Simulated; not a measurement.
**Is ScAgPt in the AlB2 type a stable metal?**

Question: is the lattice of ScAgPt in the AlB2 type stable, and if so, what are its coupling constant and resistivity?

Calculated with an electronic-structure code; DFT PBEsol, scalar-relativistic, plane waves, PAW; PAW set soft_1.

The structure was built from a prototype and need not be the compound's stable phase.

### 1. Set-up

Symmetry: P-6m2, No. 187, hexagonal system. Conventional cell: a = 3.977 Å, b = 3.977 Å, c = 4.176 Å, α = 90.00°, β = 90.00°, γ = 120.00°. Nearest to Sc lie 6 Ag at 3.10 Å and 6 Pt at 3.10 Å. Ag has 3 Pt at 2.30 Å and 6 Sc at 3.10 Å nearest. Nearest to Pt lie 3 Ag at 2.30 Å and 6 Sc at 3.10 Å. Farther neighbours are not listed.

### 2. Rough relaxation

Large forces or a large pressure at the start call for a first relaxation with loose thresholds.

input.yaml reads:

```yaml
crystal:
  lattice:
    - [3.9769, 0.0, 0.0]
    - [-1.98845, 3.44409, 0.0]
    - [0.0, 0.0, 4.17574]
  atoms:
    - { symbol: Sc, position: [0.0, 0.0, 0.0] }
    - { symbol: Ag, position: [0.33333333, 0.66666667, 0.5] }
    - { symbol: Pt, position: [0.66666667, 0.33333333, 0.5] }
kpoints:
  mp_grid: { grid: [6, 6, 6] }
hamiltonian:
  xc: pbesol
  pseudopotentials: { kind: paw, paw: { folder: soft_1 }, xc_functional: pbe }
scf:
  occupations: { method: gaussian, width: 0.1 }
output:
  forces: true
  stress: true
  eigenvalues: true
relax:
  adjacent_minimum: "off"
  f_tol: 0.05
  max_steps: 80
  cell: { stress_tol: 0.5 }
```

Command:

```console
$ dft run input.yaml --threads 4 --pin off --max-ram 12288MiB --backend cpu --events-out ev --progress --plain --runs-dir out
```

Numbers of over 12 decimals in the logs are rounded to 6 here.

The log of the run:

```text
The last accepted step is kept in <dir> (removed where the run ends without a failure and the disk answers)
Engine: dft, x86_64-unknown-linux-gnu
Pseudopotentials: kind: paw
Pseudopotential: Sc, paw, valence charge 11, recommended cutoff 420 eV (normal), soft_1/Sc.paw
Pseudopotential: Ag, paw, valence charge 19, recommended cutoff 420 eV (normal), soft_1/Ag.paw
Pseudopotential: Pt, paw, valence charge 18, recommended cutoff 420 eV (normal), soft_1/Pt.paw
Functional definition: PBEsol
  exchange = pbesol_x
  correlation = pbesol_c
Crystal: 3 atoms, lattice volume = 57.194 Å³
Basis set: ecut = 420 eV, 1117 PW (Γ), exchange–correlation on 54×54×60 points (8 copies of the dense FFT grid, shifted against one another)
Bands: 29, of which v1, the nominal top of the filled ones, is band 24 counted from 1 (23 counted from 0)
Symmetry: 12 space group operations
Space group: P-6m2 (ITA 187), of the structure as read, at distance tolerance 3.9e-5 Å
k-points: 28 of 216 (time reversal used)
Non-local potential: Sc, projectors of the file, l = 0: 3, l = 1: 2, l = 2: 3, l = 3: 1
Non-local potential: Ag, projectors of the file, l = 0: 3, l = 1: 2, l = 2: 2, l = 3: 1
Non-local potential: Pt, projectors of the file, l = 0: 3, l = 1: 2, l = 2: 2, l = 3: 1
PAW form: soft (Blöchl's): semilocal exchange-correlation on the pseudo side does not see the compensation charge
PAW frozen core: Sc, regenerated for the run's functional, and the local potential with it (the file was generated under x = pbe(κ = 0.804, μ = 0.219515), c = pbe(β = 0.066725))
PAW frozen core: Ag, regenerated for the run's functional, and the local potential with it (the file was generated under x = pbe(κ = 0.804, μ = 0.219515), c = pbe(β = 0.066725))
PAW frozen core: Pt, regenerated for the run's functional, and the local potential with it (the file was generated under x = pbe(κ = 0.804, μ = 0.219515), c = pbe(β = 0.066725))
PAW one-centre angular grid: Sc, 590 points (default); XC on 64 Gauss nodes
PAW one-centre angular grid: Ag, 590 points (default); XC on 64 Gauss nodes
PAW one-centre angular grid: Pt, 590 points (default); XC on 64 Gauss nodes
Initial density: superposition of atomic densities (chi_scale 0.1, normalization cell, long waves kept (reshape's long-wave potential 0.00 eV rms))
Initial wavefunctions: pseudopotential atomic-orbital guess
Functional: x = pbesol(κ = 0.804, μ = 0.123457), c = pbesol(β = 0.046)
SCF iter   1: F=—  HF=-22023.885582 eV  |F-HF|=—  |Δ(HF+E_count)|=         —  Δρ=2.53e-1  dr2=7.61e1  ethr=3.10e-3  ⟨swp⟩=3.6  Hψ=2645  notcnv=0
preconditioner: auto → Kerker (q_TF=auto, 2.650 Å⁻¹)  [metal: Δε(μ)=0.025 eV  Ē_g=4.354 eV  σ=0.100 eV  W_gap=0.14  n_scr=20 (ndim 8)  ℏωp=24.1 eV  f_vac=0.000  D(μ)=3.79/eV (n_scr^D=28)]
SCF iter   2: F=—  HF=-22019.999027 eV  |F-HF|=—  |Δ(HF+E_count)|=    3.89e0  Δρ=1.34e-1  dr2=2.28e1  ethr=3.10e-3  ⟨swp⟩=2.1  Hψ=1651  notcnv=0  defer=1
SCF iter   3: F=—  HF=-22018.297751 eV  |F-HF|=—  |Δ(HF+E_count)|=    1.70e0  Δρ=3.83e-2  dr2=1.95e0  ethr=3.10e-3  ⟨swp⟩=2.3  Hψ=1336  notcnv=0  defer=2
SCF iter   4: F=—  HF=-22018.074266 eV  |F-HF|=—  |Δ(HF+E_count)|=   2.23e-1  Δρ=1.02e-2  dr2=1.38e-1  ethr=3.10e-3  ⟨swp⟩=2.0  Hψ=1156  notcnv=0  defer=8
SCF iter   5: F=—  HF=-22018.055103 eV  |F-HF|=—  |Δ(HF+E_count)|=   1.92e-2  Δρ=3.46e-3  dr2=1.21e-2  ethr=2.88e-4  ⟨swp⟩=2.0  Hψ=1001  notcnv=0  defer=8
SCF iter   6: F=—  HF=-22018.053794 eV  |F-HF|=—  |Δ(HF+E_count)|=   1.31e-3  Δρ=1.13e-3  dr2=1.43e-3  ethr=2.51e-5  ⟨swp⟩=1.7  Hψ=913  notcnv=0  defer=8
SCF iter   7: F=—  HF=-22018.053553 eV  |F-HF|=—  |Δ(HF+E_count)|=   2.41e-4  Δρ=2.57e-4  dr2=3.30e-5  ethr=2.98e-6  ⟨swp⟩=2.5  Hψ=1261  notcnv=0  defer=8
SCF iter   8: F=—  HF=-22018.053530 eV  |F-HF|=—  |Δ(HF+E_count)|=   2.32e-5  Δρ=5.68e-5  dr2=3.00e-6  ethr=6.87e-8  ⟨swp⟩=2.1  Hψ=1178  notcnv=0  defer=8
SCF iter   9: F=—  HF=-22018.053530 eV  |F-HF|=—  |Δ(HF+E_count)|=   2.73e-7  Δρ=2.00e-5  dr2=4.62e-7  ethr=6.25e-9  ⟨swp⟩=2.3  Hψ=1146  notcnv=0  defer=8
SCF iter  10: F=-22018.053530 eV  HF=-22018.053530 eV  |F-HF|=9.32e-9  |Δ(HF+E_count)|=   7.30e-8  Δρ=3.88e-6  dr2=1.79e-8  ethr=2.08e-10  ⟨swp⟩=6.2  Hψ=3202  notcnv=0
SCF 1 converged in 10 iterations: F = -22018.053530 eV  dr2 = 1.79e-8
  greatest PAW one-centre occupation: 1.001 electrons in one spin orbital (limit 2), on the Ag atom at site 1 (counted from 0), in its partial waves of l = 0
relax step   1: F+E_penalty+E_count = -22018.05352964 eV  Δ(F+E_penalty+E_count) = +0.000e0 eV  max|allowed force component| = 4.009e-16 eV/Å  Δτ_max = 0.0000 Å  P = +21.806 GPa  Ω = 57.194 Å³  (10 SCF iters, dr2 threshold 1.00e-7 eV, accepted)
Crystal: 3 atoms, lattice volume = 61.116 Å³
Basis set: ecut = 420 eV, 1183 PW (Γ), exchange–correlation on 54×54×60 points (8 copies of the dense FFT grid, shifted against one another)
Initial density: handed on by an earlier stage of this run
Initial wavefunctions: those handed on with the density
iter 1 solved again at ethr=6.82e-4 eV; its pass at ethr=3.10e-3 eV (dr2=3.27e-1 eV) is discarded
SCF iter   1: F=—  HF=-22019.177416 eV  |F-HF|=—  |Δ(HF+E_count)|=         —  Δρ=1.60e-2  dr2=3.31e-1  ethr=6.82e-4  ⟨swp⟩=1.0  Hψ=4184  notcnv=0
preconditioner: auto → Kerker (q_TF=auto, 2.621 Å⁻¹)  [metal: Δε(μ)=0.062 eV  Ē_g=5.609 eV  σ=0.100 eV  W_gap=0.34  n_scr=20 (ndim 8)  ℏωp=23.3 eV  f_vac=0.000  D(μ)=2.01/eV (n_scr^D=20)]
SCF iter   2: F=—  HF=-22019.136640 eV  |F-HF|=—  |Δ(HF+E_count)|=   4.08e-2  Δρ=7.70e-3  dr2=8.87e-2  ethr=6.82e-4  ⟨swp⟩=2.0  Hψ=959  notcnv=0
SCF iter   3: F=—  HF=-22019.121914 eV  |F-HF|=—  |Δ(HF+E_count)|=   1.47e-2  Δρ=1.46e-3  dr2=2.73e-3  ethr=1.85e-4  ⟨swp⟩=1.9  Hψ=963  notcnv=0
SCF iter   4: F=—  HF=-22019.121424 eV  |F-HF|=—  |Δ(HF+E_count)|=   4.91e-4  Δρ=6.12e-4  dr2=2.27e-4  ethr=5.68e-6  ⟨swp⟩=2.2  Hψ=1222  notcnv=0  defer=1
SCF iter   5: F=—  HF=-22019.121389 eV  |F-HF|=—  |Δ(HF+E_count)|=   3.53e-5  Δρ=1.66e-4  dr2=3.41e-5  ethr=4.73e-7  ⟨swp⟩=2.1  Hψ=1342  notcnv=0  defer=1
SCF iter   6: F=—  HF=-22019.121384 eV  |F-HF|=—  |Δ(HF+E_count)|=   4.76e-6  Δρ=4.62e-5  dr2=2.33e-6  ethr=7.09e-8  ⟨swp⟩=2.1  Hψ=1010  notcnv=0  defer=1
SCF iter   7: F=-22019.121383 eV  HF=-22019.121384 eV  |F-HF|=7.42e-8  |Δ(HF+E_count)|=   3.15e-7  Δρ=1.35e-5  dr2=2.02e-7  ethr=6.25e-10  ⟨swp⟩=5.3  Hψ=3118  notcnv=0
SCF 2 converged in 7 iterations: F = -22019.121383 eV  dr2 = 2.02e-7
[...]
relax step   4: F+E_penalty+E_count = -22019.89413881 eV  Δ(F+E_penalty+E_count) = -3.118e-1 eV  max|allowed force component| = 1.234e-16 eV/Å  Δτ_max = 0.0000 Å  P = -0.138 GPa  Ω = 58.910 Å³  energy of the carried Pulay correction = -1.030e-3 eV  (6 SCF iters, dr2 threshold 3.00e-7 eV, accepted)
relax step   5: F+E_penalty+E_count = -22020.17090935 eV  Δ(F+E_penalty+E_count) = -2.768e-1 eV  max|allowed force component| = 1.264e-16 eV/Å  Δτ_max = 0.0000 Å  P = -0.212 GPa  Ω = 57.045 Å³  energy of the carried Pulay correction = -5.017e-4 eV  (7 SCF iters, dr2 threshold 3.00e-7 eV, accepted)
relax step   6: F+E_penalty+E_count = -22020.39980921 eV  Δ(F+E_penalty+E_count) = -2.289e-1 eV  max|allowed force component| = 2.930e-17 eV/Å  Δτ_max = 0.0000 Å  P = +0.000 GPa  Ω = 55.103 Å³  energy of the carried Pulay correction = +7.916e-5 eV  (7 SCF iters, dr2 threshold 3.00e-7 eV, accepted)
relax step   7: F+E_penalty+E_count = -22020.60198060 eV  Δ(F+E_penalty+E_count) = -2.022e-1 eV  max|allowed force component| = 1.079e-17 eV/Å  Δτ_max = 0.0000 Å  P = +0.125 GPa  Ω = 53.036 Å³  energy of the carried Pulay correction = +7.350e-4 eV  (7 SCF iters, dr2 threshold 3.00e-7 eV, accepted)
relax step   8: F+E_penalty+E_count = -22020.70190521 eV  Δ(F+E_penalty+E_count) = -9.992e-2 eV  max|allowed force component| = 7.247e-17 eV/Å  Δτ_max = 0.0000 Å  P = +2.321 GPa  Ω = 50.843 Å³  energy of the carried Pulay correction = +1.473e-3 eV  (6 SCF iters, dr2 threshold 3.00e-7 eV, accepted)
relax step   9: F+E_penalty+E_count = -22020.70249418 eV  Δ(F+E_penalty+E_count) = -5.890e-4 eV  max|allowed force component| = 1.565e-16 eV/Å  Δτ_max = 0.0000 Å  P = -2.119 GPa  Ω = 52.442 Å³  energy of the carried Pulay correction = +8.453e-4 eV  (6 SCF iters, dr2 threshold 3.00e-7 eV, accepted)
relax step  10: F+E_penalty+E_count = -22020.70776278 eV  Δ(F+E_penalty+E_count) = -5.269e-3 eV  max|allowed force component| = 5.281e-17 eV/Å  Δτ_max = 0.0000 Å  P = -0.033 GPa  Ω = 51.713 Å³  energy of the carried Pulay correction = +1.135e-3 eV  (6 SCF iters, dr2 threshold 3.00e-7 eV, accepted)
relax step  11: F+E_penalty+E_count = -22020.72605924 eV  Δ(F+E_penalty+E_count) = -1.830e-2 eV  max|allowed force component| = 3.662e-17 eV/Å  Δτ_max = 0.0000 Å  P = +0.653 GPa  Ω = 51.713 Å³  stress off target by 1.04e0 GPa  SCF on the basis re-selected at this cell (its energy is not comparable with the rows above)  (6 SCF iters)
relax step  12: F+E_penalty+E_count = -22020.72706057 eV  Δ(F+E_penalty+E_count) = -1.001e-3 eV  max|allowed force component| = 9.849e-17 eV/Å  Δτ_max = 0.0000 Å  P = +0.070 GPa  Ω = 51.860 Å³  energy of the carried Pulay correction = -6.402e-5 eV  (6 SCF iters, dr2 threshold 3.00e-7 eV, accepted)
iter 1 solved again at ethr=7.06e-9 eV; its pass at ethr=3.10e-3 eV (dr2=3.39e-6 eV) is discarded
SCF iter   1: F=—  HF=-22020.727112 eV  |F-HF|=—  |Δ(HF+E_count)|=         —  Δρ=1.56e-4  dr2=2.64e-7  ethr=7.06e-9  ⟨swp⟩=3.1  Hψ=4948  notcnv=0
preconditioner: auto → none  [metal: Δε(μ)=0.021 eV  Ē_g=5.938 eV  σ=0.100 eV  W_gap=0.12  n_scr=8 (ndim 8)  ℏωp=25.3 eV  f_vac=0.000  D(μ)=1.83/eV (n_scr^D=8)]
SCF iter   2: F=—  HF=-22020.727109 eV  |F-HF|=—  |Δ(HF+E_count)|=   3.12e-6  Δρ=7.79e-5  dr2=6.56e-8  ethr=5.49e-10  ⟨swp⟩=1.0  Hψ=813  notcnv=0
iter 3 did not close the SCF: its close was put off for the readings that it lacked (scf_convergence_deferred on its scf_iter line)
SCF iter   3: F=-22020.727110 eV  HF=-22020.727110 eV  |F-HF|=1.13e-9  |Δ(HF+E_count)|=   1.72e-6  Δρ=1.87e-6  dr2=1.52e-9  ethr=1.37e-10  ⟨swp⟩=1.0  Hψ=812  notcnv=0
iter 4 did not close the SCF: its close was put off for the readings that it lacked (scf_convergence_deferred on its scf_iter line)
SCF iter   4: F=-22020.727110 eV  HF=-22020.727110 eV  |F-HF|=0.00e0  |Δ(HF+E_count)|=  3.49e-10  Δρ=1.79e-7  dr2=1.41e-11  ethr=3.17e-12  ⟨swp⟩=2.0  Hψ=1390  notcnv=0
iter 5 did not close the SCF: its close was put off for the readings that it lacked (scf_convergence_deferred on its scf_iter line)
SCF iter   5: F=-22020.727110 eV  HF=-22020.727110 eV  |F-HF|=7.28e-12  |Δ(HF+E_count)|=    0.00e0  Δρ=5.62e-8  dr2=1.35e-12  ethr=1.00e-12  ⟨swp⟩=1.0  Hψ=812  notcnv=0
iter 6 did not close the SCF: its close was put off for the readings that it lacked (scf_convergence_deferred on its scf_iter line)
SCF iter   6: F=-22020.727110 eV  HF=-22020.727110 eV  |F-HF|=3.64e-12  |Δ(HF+E_count)|=  3.64e-12  Δρ=1.33e-8  dr2=3.86e-14  ethr=1.00e-12  ⟨swp⟩=1.0  Hψ=812  notcnv=0
SCF iter   7: F=-22020.727110 eV  HF=-22020.727110 eV  |F-HF|=0.00e0  |Δ(HF+E_count)|=  3.64e-12  Δρ=2.31e-9  dr2=1.27e-15  ethr=1.00e-12  ⟨swp⟩=1.0  Hψ=1736  notcnv=0
SCF 13 converged in 7 iterations: F = -22020.727110 eV  dr2 = 1.27e-15
relax step  13: F+E_penalty+E_count = -22020.72711048 eV  Δ(F+E_penalty+E_count) = -4.991e-5 eV  max|allowed force component| = 9.464e-17 eV/Å  Δτ_max = 0.0000 Å  P = +0.069 GPa  Ω = 51.860 Å³  stress off target by 1.04e-1 GPa  SCF on the basis re-selected at this cell (its energy is not comparable with the rows above)  (7 SCF iters)
basis re-selected at this cell: Δ(F+E_penalty+E_count) = -4.991e-5 eV, ΔP = -0.001 GPa vs the last step (what re-selecting the basis moved, of the pressure what is left beyond the Pulay correction that the steps carried, after the strain that the cell walked since its last selection, with what the two solves' SCF thresholds leave and, on support functions, any second-order correction that the steps lacked; it is no m [...]
SCF converged after 7 iterations
Free energy (F): -22020.727110 eV
Harris-Foulkes:  -22020.727110 eV  (|F-HF|=0.00e0)
Internal energy: -22020.717943 eV  (E = F + TS)
E sigma→0 (E₀):  -22020.722527 eV
Entropy (-TS):   -0.009168 eV (-3.056 meV/atom)
Fermi energy:    16.943063 eV
--- Per-component energies (eV) ---
  E_band       = -576.407784
  E_kinetic    = 1273.334148
  E_local      = -4757.438519  (includes V_loc(G=0)·N_el)
  E_nonlocal   = 384.028401
  E_hartree    = 2047.567378
  E_xc         = -475.909198
  E_vxc        = -579.193987  (∫ρ·V_xc dr)
  E_paw        = -14200.105545  (= ΣΔE_a)
  E_vpaw       = -992.274037  (= ΣTr[D̂ρ^β])
  E_aug_tail   = 0.001456  (compensation charges beyond the density's cutoff)
  E_ewald      = -6292.934859
  E_core_change = 0.738797  (= ΣΔE_core)
  E_smearing   = -0.009168  (= −TS)
  E_closure    = 0.000000  (closes the sum)
  Σ components = -22020.727110   (vs F -22020.727110, Δ=0.00e0)
--- Forces (eV/Å), atoms counted from 1 ---
  atom   1  Sc    -0.00000000     0.00000000     0.00000000
  atom   2  Ag     0.00000000    -0.00000000     0.00000000
  atom   3  Pt    -0.00000000     0.00000000    -0.00000000
  max |Σ_I F_I| component: 2.14e-17 eV/Å
--- Stress (GPa, compression-positive) ---
        0.103660      -0.000000      -0.000000
       -0.000000       0.103660      -0.000000
       -0.000000      -0.000000       0.001078
  P = ⅓ Tr σ = 0.0695 GPa (0.695 kbar)
--- Band table (eV; the first three rows and the last of 28) ---
  k-point 0: bands = [... 20 lower, 13.2804, 15.3912, 15.3912, 16.7855, 16.8540, 16.8540, 20.3073, 20.3073, ... 1 higher]
  k-point 1: bands = [... 20 lower, 13.4049, 14.7212, 14.7212, 17.4949, 17.7790, 17.7790, 19.7564, 19.7564, ... 1 higher]
  k-point 2: bands = [... 20 lower, 13.9181, 13.9181, 14.9303, 18.6934, 18.9217, 18.9217, 19.3196, 19.3196, ... 1 higher]
  k-point 27: bands = [... 20 lower, 14.4237, 15.5589, 16.1975, 17.6010, 17.6152, 17.9030, 18.4791, 20.5250, ... 1 higher]
--- Relaxed structure (11 steps of the walk, 11 accepted, 2 SCFs on fresh bases) ---
  F+E_penalty+E_count = -22020.72711048 eV   max|allowed force component| = 9.464e-17 eV/Å   (the final SCF, on the basis selected at the relaxed cell)
  cell:  # Å, volume = 51.8600 Å³
    - [4.575657, 0, 1.2104060315449811e-17]
    - [-2.287828, 3.962635, -6.052030157724907e-18]
    - [1.2709259973998049e-17, 0, 2.860193]
  atoms:
    - { symbol: Sc, position: [0, 0, 0] }
    - { symbol: Ag, position: [0.333333, 0.666667, 0.5] }
    - { symbol: Pt, position: [0.666667, 0.333333, 0.5] }
```

It took 16 s on 4 threads of AMD EPYC 7B13 (Zen 3), shared host; peak memory 0.48 GiB; 48 s of CPU time.

Step by step:

```tsv
step	energy less that of the first step (eV)	largest force component (eV/Å)	pressure (GPa)	volume (Å³)
1	0.0000	0.0000	21.81	57.19
2	-1.0679	0.0000	4.36	61.12
3	-1.5288	0.0000	0.84	60.43
4	-1.8406	0.0000	-0.14	58.91
5	-2.1174	0.0000	-0.21	57.05
6	-2.3463	0.0000	0.00	55.10
7	-2.5485	0.0000	0.12	53.04
8	-2.6484	0.0000	2.32	50.84
9	-2.6490	0.0000	-2.12	52.44
10	-2.6542	0.0000	-0.03	51.71
11*	-2.6725	0.0000	0.65	51.71
12	-2.6735	0.0000	0.07	51.86
13*	-2.6736	0.0000	0.07	51.86
```

Relaxation steps marked * repeat the geometry before them on a plane-wave basis chosen anew for their cell, so energy and pressure can jump there.

Forces are held to the 12 operations that the run works with; a distortion that breaks them can't arise in this run.

```tsv
cell as run	before	after	change
a (Å)	3.977	4.576	+15.1 %
b (Å)	3.977	4.576	+15.1 %
c (Å)	4.176	2.860	-31.5 %
volume (Å³/atom)	19.06	17.29	-9.3 %
```

The relaxed structure:

```
Sc Ag Pt
1.0
     4.57566    0.00000    0.00000
    -2.28783    3.96263    0.00000
     0.00000    0.00000    2.86019
Sc Ag Pt
1 1 1
Direct
  0.00000 0.00000 0.00000
  0.33333 0.66667 0.50000
  0.66667 0.33333 0.50000
```

This step gave:

```yaml
pressure: 0.06947 GPa
volume_per_atom: 17.29 Å³/atom
metallic_on_mesh: yes
gap_on_the_k_mesh: 0 eV
```

The largest force is now zero by symmetry and the largest stress component 0.10 GPa.

### 3. Relaxing cell and atoms

The structure is brought to rest under this functional.

input.yaml, the sections that differ from step 2:

```yaml
crystal:
  lattice:
    - [4.5756566826, 0.0, 0.0]
    - [-2.2878283413, 3.9626349261, 0.0]
    - [0.0, 0.0, 2.8601927306]
  atoms:
    - { symbol: Sc, position: [0.0, 0.0, 0.0] }
    - { symbol: Ag, position: [0.3333333333, 0.6666666667, 0.5] }
    - { symbol: Pt, position: [0.6666666667, 0.3333333333, 0.5] }
kpoints:
  mp_grid: { grid: [9, 9, 10] }
relax:
  adjacent_minimum: "off"
  f_tol: 0.005
  max_steps: 80
  cell: { stress_tol: 0.05 }
# hamiltonian, scf, output: as in step 2
```

The log of the run:

```text
[the first part of the log is left out]
  E_paw        = -14200.127632  (= ΣΔE_a)
  E_vpaw       = -992.317235  (= ΣTr[D̂ρ^β])
  E_aug_tail   = 0.001484  (compensation charges beyond the density's cutoff)
  E_ewald      = -6280.359445
  E_core_change = 0.738797  (= ΣΔE_core)
  E_smearing   = -0.010998  (= −TS)
  E_closure    = 0.000000  (closes the sum)
  Σ components = -22020.700646   (vs F -22020.700646, Δ=0.00e0)
[...]
--- Stress (GPa, compression-positive) ---
       -0.009639      -0.000000       0.000000
       -0.000000      -0.009639       0.000000
        0.000000       0.000000       0.000879
  P = ⅓ Tr σ = -0.0061 GPa (-0.061 kbar)
--- Band table (eV; the first three rows and the last of 72) ---
[...]
--- Relaxed structure (4 steps of the walk, 4 accepted, 1 SCFs on fresh bases) ---
[...]
cell:  # Å, volume = 52.1356 Å³
    - [4.565783, 0, -6.357933471711003e-19]
    - [-2.282891, 3.954084, 3.1789667358555048e-19]
    - [-3.9742743739148905e-19, 0, 2.887843]
  atoms:
    - { symbol: Sc, position: [0, 0, 0] }
    - { symbol: Ag, position: [0.333333, 0.666667, 0.500000] }
    - { symbol: Pt, position: [0.666667, 0.333333, 0.500000] }
```

Elapsed: 13 s, on 4 threads; peak memory 0.55 GiB; 43 s of CPU time.

Relaxation path:

```tsv
step	energy less that of the first step (eV)	largest force component (eV/Å)	pressure (GPa)	volume (Å³)
1	0.0000	0.0000	0.37	51.86
2	-0.0021	0.0000	-0.37	52.32
3	-0.0025	0.0000	0.20	52.07
4	-0.0026	0.0000	-0.01	52.14
5	-0.0026	0.0000	-0.01	52.14
```

The log counts 1 steps on a newly chosen plane-wave basis, not all of them marked here; energy and pressure can jump at such steps.

```tsv
conventional cell, symmetrised	before	after	change
a (Å)	4.576	4.566	-0.2 %
b (Å)	4.576	4.566	-0.2 %
c (Å)	2.860	2.888	+1.0 %
volume (Å³/atom)	17.29	17.38	+0.5 %
```

The relaxed structure:

```xyz
3
Lattice="4.5658 0.0000 0.0000 -2.2829 3.9541 0.0000 0.0000 0.0000 2.8878" Properties=species:S:1:pos:R:3 pbc="T T T"
Sc    0.0000    0.0000    0.0000
Ag    0.0000    2.6361    1.4439
Pt    2.2829    1.3180    1.4439
```

This step gave:

| Property | Result |
| --- | --- |
| pressure | -0.006133 GPa |
| volume per atom | 17.38 Å³/atom |

The largest force is now zero by symmetry and the largest stress component 0.0096 GPa.

[end of part 1 of 3]

[Logs are printed without paths, hosts, clocks, repeated set-up lines and the standing remarks that a program may print on its own settings, such as how far it seeks lower states.]

[Hosts, paths, dates, database ids (printed as entryN), source tags and the programs' standing remarks are cut or masked in the printed files.]
